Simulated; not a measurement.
# Phonon-limited resistivity of Sr (Fm-3m), part 2 of 3

The plan: relax Sr (Fm-3m), check its phonons, and, if the lattice is stable, compute its Eliashberg function and ρ(T).

DFT PBE, scalar-relativistic, plane waves, PAW.

So far. Step 2 (Relaxation): The largest force is now zero by symmetry and the largest stress component 0.0098 GPa, small enough for phonons. The relaxed cell has a = 6.021 Å (conventional setting).

### 3. Coupling and resistivity: q 4×4×4, k 12×12×12, scattering 16×16×16

Phonons, couplings and the Boltzmann equation in one run.

input.yaml

```yaml
crystal:
  lattice:
    - [0.0, 3.0105140897, 3.0105140897]
    - [3.0105140897, 0.0, 3.0105140897]
    - [3.0105140897, 3.0105140897, 0.0]
  atoms:
    - { symbol: Sr, position: [0.0, 0.0, 0.0] }
kpoints:
  mp_grid: { grid: [12, 12, 12] }
hamiltonian:
  xc: pbe
scf:
  occupations: { method: methfessel_paxton, width: 0.2 }
output:
  eigenvalues: true
phonons:
  method: dfpt
  qmesh: [4, 4, 4]
  temperatures: { t_max: 1000, t_step: 50 }
  qpath:
    path:
      - [[0.0, 0.0, 0.0], [0.5, 0.0, 0.5], [0.625, 0.25, 0.625]]
      - [[0.375, 0.375, 0.75], [0.0, 0.0, 0.0], [0.5, 0.5, 0.5], [0.5, 0.25, 0.75], [0.5, 0.0, 0.5]]
    npoints: 10
  electrical_resistivity:
    mesh: [16, 16, 16]
    temperatures: [20.0, 50.0, 80.0, 100.0, 150.0, 200.0, 273.0, 300.0, 400.0, 500.0, 600.0, 800.0]
  superconductivity: { mesh: [16, 16, 16] }
```

Run with:

```sh
dft run input.yaml --threads 4 --pin off --max-ram 12288MiB --backend cpu --events-out ev --progress --plain --runs-dir out
```

Numbers of over 12 decimals in the logs are rounded to 6 here.

Output:

```text
[...]
Crystal: 1 atoms, lattice volume = 54.570 Å³
Basis set: ecut = 420 eV, 1067 PW (Γ), exchange–correlation on 60×60×60 points (8 copies of the dense FFT grid, shifted against one another)
Bands: 9, of which v1, the nominal top of the filled ones, is band 5 counted from 1 (4 counted from 0)
Symmetry: 48 space group operations
k-points: 72 of 1728
[...]
SCF iter   1: F=—  HF=-3544.220074 eV  |F-HF|=—  |Δ(HF+E_count)|=         —  Δρ=1.01e-3  dr2=9.33e-4  ethr=1.77e-3  ⟨swp⟩=6.5  Hψ=5546  notcnv=0
[...]
SCF iter   8: F=-3544.220670 eV  HF=-3544.220670 eV  |F-HF|=4.55e-13  |Δ(HF+E_count)|=  1.42e-10  S|Δr|=    0.00e0  Δρ=1.05e-7  dr2=2.77e-12  ethr=1.00e-12  ⟨swp⟩=5.6  Hψ=3655  notcnv=0
SCF 1 converged in 8 iterations: F = -3544.220670 eV  dr2 = 2.77e-12
[...]
NSCF: frozen V_eff on 72 k-points
[...]
DFPT response loops at q = (0, 0, 0) (fractional): preconditioner auto → Kerker (q_TF=auto, 2.056 Å⁻¹) (partly filled bands, converged f_vac=0.000); β = 1.00, the filter's whole step (`scf.mixing.beta` (0.50) is not read by the response loops under this deck's `scf.mixing.preconditioner`; to damp them name `kerker` or `kerker_dos`, under which they read `scf.mixing.beta`, and type it under 1.00, their step now; both keys bind the ground state too); Broyden in place of MSR1
[...]
SCF iter   1: F=—  HF=-3544.220074 eV  |F-HF|=—  |Δ(HF+E_count)|=         —  Δρ=1.01e-3  dr2=9.33e-4  ethr=1.77e-3  ⟨swp⟩=6.5  Hψ=5546  notcnv=0
[...]
SCF iter   8: F=-3544.220670 eV  HF=-3544.220670 eV  |F-HF|=9.09e-13  |Δ(HF+E_count)|=  1.42e-10  S|Δr|=    0.00e0  Δρ=1.04e-7  dr2=2.76e-12  ethr=1.00e-12  ⟨swp⟩=1.7  Hψ=1999  notcnv=0
SCF 2 converged in 8 iterations: F = -3544.220670 eV  dr2 = 2.76e-12
[...]
SCF converged after 8 iterations
Stability not checked: this state was not tested for a lower state beside it, because cold or Methfessel-Paxton smearing, or corrected tetrahedra, fill the levels in a way that the test cannot read (fill_not_monotonic; see scf.lower_state_search)
Free energy (F): -3544.220670 eV
[...]
Internal energy: -3544.219517 eV  (E = F + TS)
E sigma→0 (E₀):  -3544.220382 eV
Entropy (-TS):   -0.001153 eV (-1.153 meV/atom)
Fermi energy:    5.128901 eV
[...]
--- Band table (eV; the first three rows and the last of 72) ---
[...]
--- Phonons (Γ-DFPT): 1 representative perturbation + reference (Σ response iterations 4) ---
  ASR residual: 1.205e-4 → 0.000e0 eV/Å²; symmetrization residual: 2.220e-15 eV/Å²
  ASR residual per site (eV/Å²): 1.21e-4
  Γ frequencies (cm⁻¹): 0.00 0.00 0.00
--- Phonons (arbitrary-q DFPT): 8 irreducible q on the 4×4×4 mesh ---
  q = [0.0000, 0.0000, 0.0000] (star 1, of the zone-centre solve; hermiticity 8.25e-13, symmetrization 1.84e-11): -0.00 -0.00 0.00
  q = [0.0000, 0.0000, 0.2500] (star 8, 1 solved perturbation on 936 of 1728 k-point pairs; hermiticity 2.82e-13, symmetrization 6.10e-13): 32.61 32.61 69.99
[...]
q = [0.0000, 0.2500, 0.2500] (star 6, 2 solved perturbations in 804 linear systems a pass and spin channel, the states on 510 of 1728 k-point pairs; hermiticity 3.22e-13, symmetrization 2.34e-13): 55.08 55.08 68.02
[...]
sum rule: each row above includes the acoustic sum rule's correction from the zone centre's row sums; it moved no ω² by more than (0.61 cm⁻¹)²
  mesh force constants: q→R imaginary residual 0.00e0; ASR residual 1.205e-4 → 0.000e0 eV/Å²; symmetrization residual 6.661e-16 eV/Å²
  interpolated dispersion: 62 rows × 3 modes
  density of states and harmonic sums: on the 20×20×20 q-mesh, interpolated from the force constants of a 4×4×4 supercell (no non-analytic term)
  largest difference from the sums on the solved wave vectors: F 1.49e-2 eV, S 1.89e-5 and C_V 4.01e-6 eV/K
  zero-point energy: 0.012816 eV/cell   skipped modes (ω ≤ 0): 3   left out of the sums: 1.25e-4 of the cell's modes: C_V's classical limit lies that fraction below 3 k_B per atom; for a crystal, a wire or a layer, F and S can be off by more, and a phonons.interpolated_qmesh denser along its periods is the remedy for the sampling
--- Electrical resistivity: potentials and phonons of a 4×4×4 supercell ---
  scattering by harmonic phonons alone, with no dipole-dipole term; scattering by other electrons, impurities, surfaces and spin disorder is left out, and so is spin–orbit coupling
  the resistivity is that of a variational response, whose dependence on the energy is improved iteratively
  at the Fermi level of each mesh (of a tensor a third of its trace):
           mesh   spin    states/(eV spin)  plasma energy (eV)         λ      λ_tr    ħω_log (meV)
       16×16×16                     1.1866              2.4414    0.1486    0.2088           6.582
          8×8×8                     2.0286              2.6729    0.1902    0.3599           7.211
          4×4×4                    78.1634              2.7110   21.4083   15.5416          10.360
  resistivity on the deck's mesh, µΩ·cm:
     T (K)       trace/3  mesh converged            xx            yy            zz    lowest order   relaxation time
     20.00     6.5344e-1             yes     6.5344e-1     6.5344e-1     6.5344e-1       9.8045e-1         6.3380e-1
     50.00      4.1130e0              no      4.1130e0      4.1130e0      4.1130e0        4.5751e0          3.9311e0
     80.00      7.2693e0              no      7.2693e0      7.2693e0      7.2692e0        7.9078e0          6.9728e0
    100.00      9.0675e0              no      9.0675e0      9.0675e0      9.0675e0        9.9434e0          8.7097e0
    150.00      1.2958e1              no      1.2958e1      1.2958e1      1.2957e1        1.4662e1          1.2483e1
    200.00      1.6236e1              no      1.6236e1      1.6236e1      1.6236e1        1.9001e1          1.5691e1
    273.00      2.0231e1              no      2.0231e1      2.0231e1      2.0231e1        2.4799e1          1.9651e1
    300.00      2.1532e1              no      2.1532e1      2.1532e1      2.1532e1        2.6808e1          2.0954e1
    400.00      2.5763e1              no      2.5763e1      2.5763e1      2.5763e1        3.3756e1          2.5237e1
    500.00      2.9390e1              no      2.9390e1      2.9390e1      2.9390e1        4.0178e1          2.8947e1
    600.00      3.2650e1              no      3.2650e1      3.2650e1      3.2650e1        4.6381e1          3.2300e1
    800.00      3.8536e1              no      3.8536e1      3.8536e1      3.8536e1        5.8585e1          3.8354e1
  mean free path at 20 K (of a tensor a third of its trace): 631 nm by what each carries, 419 by the Fermi surface alone
  Hall coefficient in a weak field at 20 K (a third of the trace): -1.023e-9 m³/C (as a tensor it moves by 37.8 % between the two finest meshes); by each state's relaxation time: -1.256e-9 m³/C; by a constant relaxation time: (none: it, or that of a finer mesh, parts from a neighbouring mesh's by over half of the finer one's)
[...]
the resistivity times a path that all electrons share, by the Fermi surface of the deck's mesh alone (a third of the trace): 2.740e-15 Ω·m²
  not converged in the mesh (λ; λ_tr; the resistivity at 50 K by 17.89 %; the resistivity at 80 K by 2.11 %; the resistivity at 100 K by 7.96 %; the resistivity at 150 K by 21.09 %; the resistivity at 200 K by 25.70 %; the resistivity at 273 K by 26.87 %; the resistivity at 300 K by 26.66 %; the resistivity at 400 K by 25.12 %; the resistivity at 500 K by 22.28 %; the resistivity at 600 K by 19.40 %; the resistivity  [...]
  vibrations of 64 cells: unjudged by the run; compare a larger repeat
  the changes of the potential over all sites missed a rigid shift's by 0.00 % (the site terms' by 0.07 %)
  at the force constants' own smearing the fine mesh and the k-points of their solves give squared frequencies that differ by 0.8 % of the larger at the most, at (0, 0, 0.25)
--- Superconductivity: potentials and phonons of a 4×4×4 supercell ---
           mesh         λ    ħω_log (meV)  μ* declared at (meV)
       16×16×16    0.1486           6.582                8.445
          8×8×8    0.1902           7.211                8.621
          4×4×4   21.4083          10.360               10.368
  λ by the species' shares of the modes' patterns: Sr 0.1486
  with the Fermi level up to 12.8 meV (the hardest mode) off, states and modes as they are: density of states 0.6996 to 1.3171 /eV of one spin and cell, λ 0.1147 to 0.1652
  transition temperature on the deck's mesh (K), isotropic and anisotropic, restricted to the Fermi surface (FSR) and over the full bandwidth (FBW), and the last with the density of states resolved in a narrower window:
        μ*   McMillan   Allen–Dynes      iso. FSR      iso. FBW    aniso. FSR    aniso. FBW  narrow window
      0.08      0.000         0.000    none_found    none_found    none_found    none_found     none_found
      0.10      0.000         0.000    none_found    none_found    none_found    none_found     none_found
      0.12      0.000         0.000    none_found    none_found    none_found    none_found     none_found
      0.13      0.000         0.000    none_found    none_found    none_found    none_found     none_found
      0.14          -             -    none_found    none_found    none_found    none_found     none_found
      0.16          -             -    none_found    none_found    none_found    none_found     none_found
      0.20          -             -    none_found    none_found    none_found    none_found     none_found
  none_found: no transition down to 0.1 K
  isotope coefficients −∂ln Tc/∂ln M under μ* = 0.13, the force constants as they are, of the isotropic transitions restricted to the Fermi surface and over the full bandwidth: Sr - and -
  not converged in the mesh (λ): between neighbouring meshes, the two finest first, λ moves by 27.99 % and 11157.50 % and the anisotropic transition temperature over the full bandwidth at μ* = 0.13 by nothing (neither mesh has one) and (not known); converged means that the two finest part by at most 2.00 % and 5.00 %
  vibrations of 64 cells: unjudged by the run; compare a larger repeat
[...]
```

Elapsed: 2.6 min, on 4 threads of Arm Neoverse V2, shared host; peak memory 4.1 GiB; 10 min of CPU time.

This step gave:

```
zero point energy                                                              : 0.01282 eV/cell
share of imaginary modes in the plain interpolation between solved wavevectors : 0
highest frequency, solved or plainly interpolated                              : 103.5 cm⁻¹
Debye temperature (second moment)                                              : 133 K
resistivity at 300 K                                                           : 21.53 μΩ cm
coupling constant λ                                                            : 0.1486
density of states at the Fermi level                                           : 1.187 states/eV a spin and cell
log mean phonon energy ħω_log                                                  : 6.582 meV
transport coupling constant λ_tr                                               : 0.2088, 0.2088, 0.2088 (xx, yy, zz)
Drude plasma energy                                                            : 2.441, 2.441, 2.441 eV (xx, yy, zz)
resistivity times mean free path                                               : 27.4, 27.4, 27.4 × 10⁻¹⁶ Ω m² (xx, yy, zz)
second-moment phonon energy ħω₂                                                : 8.445 meV
coupling λ by branch                                                           : 0.0505, 0.0211, 0.077 (branches by rank of frequency)
```

Some points of the scattering mesh along the symmetry lines, up to three branches each (those of largest λ), at most 39 rows; the frequencies are those of the scattering step, which can differ from the solved and plainly interpolated ones; single rows converge slowly. Mode couplings:

```csv
q1,q2,q3,branch,ħω (meV),λ_q,half width (meV)
0.0625,0,0.0625,1,1.72,0.618,0.00685
0.0625,0,0.0625,2,1.72,0.618,0.00685
0.0625,0,0.0625,3,2.06,0.246,0.00391
0.1875,0,0.1875,1,5.33,0.00947,0.001
0.1875,0,0.1875,2,5.33,0.00947,0.001
0.1875,0,0.1875,3,6.34,0.0383,0.00574
0.25,0,0.25,1,6.83,0.00539,9.36e-4
0.25,0,0.25,2,6.83,0.00539,9.36e-4
0.25,0,0.25,3,8.43,0.762,0.202
0.375,0,0.375,1,8.91,0.00466,0.00138
0.375,0,0.375,2,8.91,0.00466,0.00138
0.375,0,0.375,3,11.62,0.0354,0.0178
0.5,0,0.5,1,9.65,0.00353,0.00123
0.5,0,0.5,2,9.65,0.00353,0.00123
0.5,0,0.5,3,12.85,0.00557,0.00343
0.5625,0.125,0.5625,1,9.31,0.0105,0.00339
0.5625,0.125,0.5625,2,9.86,0.0142,0.00513
0.5625,0.125,0.5625,3,12.63,0.0102,0.00606
0.375,0.375,0.75,1,8.4,0.0192,0.00504
0.375,0.375,0.75,2,10.29,0.202,0.0797
0.375,0.375,0.75,3,12,0.004,0.00215
0.3125,0.3125,0.625,1,7.07,0.0643,0.012
0.3125,0.3125,0.625,2,10.53,0.115,0.0476
0.3125,0.3125,0.625,3,10.89,0.0036,0.00159
0.1875,0.1875,0.375,1,3.98,0.215,0.0128
0.1875,0.1875,0.375,2,7.41,0.0079,0.00161
0.1875,0.1875,0.375,3,9.27,0.294,0.094
0.0625,0.0625,0.125,1,1.22,0.833,0.00462
0.0625,0.0625,0.125,2,2.53,0.127,0.00304
0.0625,0.0625,0.125,3,3.63,0.543,0.0266
0.0625,0.0625,0.0625,1,1.03,1.4,0.00556
0.0625,0.0625,0.0625,2,1.03,1.4,0.00556
0.0625,0.0625,0.0625,3,2.36,0.252,0.00523
0.1875,0.1875,0.1875,1,3.08,0.075,0.00265
0.1875,0.1875,0.1875,2,3.08,0.075,0.00265
0.1875,0.1875,0.1875,3,6.95,0.0631,0.0113
0.3125,0.3125,0.3125,1,4.87,0.00601,5.31e-4
0.3125,0.3125,0.3125,2,4.87,0.00601,5.31e-4
0.3125,0.3125,0.3125,3,10.1,0.033,0.0125
```

Some states were left unconverged by the eigensolver. By its own test the run is not converged in the mesh. λ = 0.149 and 21.5 μΩ cm at 300 K. The run's own test puts 27 % between its two finest meshes on the component of the resistivity at 300 K that moves most, so it is not converged. By the run's own test λ moves by 28 % between its two finest scattering meshes.

### 4. Coupling and resistivity: q 4×4×4, k 16×16×16, scattering 20×20×20

The next rung changes the k mesh of the density and its response; the scattering mesh, which samples the Fermi surface.

Edit input.yaml of step 3 so:

```diff
@@ -8,3 +8,3 @@
 kpoints:
-  mp_grid: { grid: [12, 12, 12] }
+  mp_grid: { grid: [16, 16, 16] }
 hamiltonian:
@@ -25,4 +25,4 @@
   electrical_resistivity:
-    mesh: [16, 16, 16]
+    mesh: [20, 20, 20]
     temperatures: [20.0, 50.0, 80.0, 100.0, 150.0, 200.0, 273.0, 300.0, 400.0, 500.0, 600.0, 800.0]
-  superconductivity: { mesh: [16, 16, 16] }
+  superconductivity: { mesh: [20, 20, 20] }
```

Output:

```text
[...]
Crystal: 1 atoms, lattice volume = 54.570 Å³
Basis set: ecut = 420 eV, 1067 PW (Γ), exchange–correlation on 60×60×60 points (8 copies of the dense FFT grid, shifted against one another)
Bands: 9, of which v1, the nominal top of the filled ones, is band 5 counted from 1 (4 counted from 0)
Symmetry: 48 space group operations
k-points: 145 of 4096
[...]
0.14          -             -    none_found    none_found    none_found    none_found     none_found
      0.16          -             -    none_found    none_found    none_found    none_found     none_found
      0.20          -             -    none_found    none_found    none_found    none_found     none_found
  none_found: no transition down to 0.1 K
[...]
vibrations of 64 cells: unjudged by the run; compare a larger repeat
[...]
[key lines of the parts left out:]
SCF converged after 8 iterations
Free energy (F): -3544.221435 eV
Fermi energy:    5.133890 eV
```

It took 4.4 min on 4 threads; peak memory 4.1 GiB.

Numbers from this step:

```
zero point energy                    : 0.01281 eV/cell
resistivity at 300 K                 : 21.99 μΩ cm
coupling constant λ                  : 0.1258
density of states at the Fermi level : 0.8257 states/eV a spin and cell
log mean phonon energy ħω_log        : 6.706 meV
transport coupling constant λ_tr     : 0.1477, 0.1477, 0.1477 (xx, yy, zz)
Drude plasma energy                  : 2.404, 2.404, 2.404 eV (xx, yy, zz)
resistivity times mean free path     : 27.25, 27.25, 27.25 × 10⁻¹⁶ Ω m² (xx, yy, zz)
second-moment phonon energy ħω₂      : 8.466 meV
coupling λ by branch                 : 0.0428, 0.0189, 0.064 (branches by rank of frequency)
```

Phonon-limited, linearised Boltzmann equation on a 20x20x20 mesh. Resistivity, along x against temperature:

```csv
temperature (K),"resistivity, along x (μΩ cm)"
20,0.622
50,4.21
80,7.71
100,9.71
150,13.8
200,17.1
273,20.8
300,22.0
400,25.8
500,29.1
600,32.0
800,37.5
```

Some states were left unconverged by the eigensolver. By its own test the run is not converged in the mesh. λ = 0.126 and 22.0 μΩ cm at 300 K, against 0.149 and 21.5 in the run with q 4×4×4, k 12×12×12, scattering 16×16×16 (-15.3 % and +2.1 %). The run's own test puts 11 % between its two finest meshes on the component of the resistivity at 300 K that moves most, more than that change. By the run's own test λ moves by 52 % between its two finest scattering meshes.

### 5. Resistivity: q 4×4×4, k 16×16×16, scattering 28×28×28

The next rung changes the scattering mesh, which samples the Fermi surface.

Edit input.yaml of step 4 so:

```diff
@@ -25,4 +25,4 @@
   electrical_resistivity:
-    mesh: [20, 20, 20]
+    mesh: [28, 28, 28]
     temperatures: [20.0, 50.0, 80.0, 100.0, 150.0, 200.0, 273.0, 300.0, 400.0, 500.0, 600.0, 800.0]
-  superconductivity: { mesh: [20, 20, 20] }
+  superconductivity: { mesh: [28, 28, 28] }
```

Output:

```text
[...]
Crystal: 1 atoms, lattice volume = 54.570 Å³
Basis set: ecut = 420 eV, 1067 PW (Γ), exchange–correlation on 60×60×60 points (8 copies of the dense FFT grid, shifted against one another)
Bands: 9, of which v1, the nominal top of the filled ones, is band 5 counted from 1 (4 counted from 0)
Symmetry: 48 space group operations
k-points: 145 of 4096
[...]
0.14          -             -    none_found    none_found    none_found    none_found     none_found
      0.16          -             -    none_found    none_found    none_found    none_found     none_found
      0.20          -             -    none_found    none_found    none_found    none_found     none_found
  none_found: no transition down to 0.1 K
[...]
vibrations of 64 cells: unjudged by the run; compare a larger repeat
[...]
[key lines of the parts left out:]
SCF converged after 8 iterations
Free energy (F): -3544.221435 eV
Fermi energy:    5.133890 eV
```

It took 5.4 min on 4 threads; peak memory 4.1 GiB.

Numbers from this step:

| Quantity | Value |
| --- | --- |
| resistivity at 300 K | 22.93 μΩ cm |
| coupling constant λ | 0.1432 |
| density of states at the Fermi level | 1.013 states/eV a spin and cell |
| log mean phonon energy ħω_log | 6.966 meV |
| transport coupling constant λ_tr | 0.169, 0.169, 0.169 (xx, yy, zz) |
| Drude plasma energy | 2.247, 2.247, 2.247 eV (xx, yy, zz) |
| resistivity times mean free path | 28.61, 28.61, 28.61 × 10⁻¹⁶ Ω m² (xx, yy, zz) |
| second-moment phonon energy ħω₂ | 8.759 meV |
| coupling λ by branch | 0.0406, 0.0199, 0.0827 (branches by rank of frequency) |

(Part 2 of 3 ends here.)

[Logs are printed without paths, hosts, clocks, repeated set-up lines and the standing remarks that a program may print on its own settings, such as how far it seeks lower states.]

[Hosts, paths, dates, database ids (printed as entryN), source tags and the programs' standing remarks are cut or masked in the printed files.]
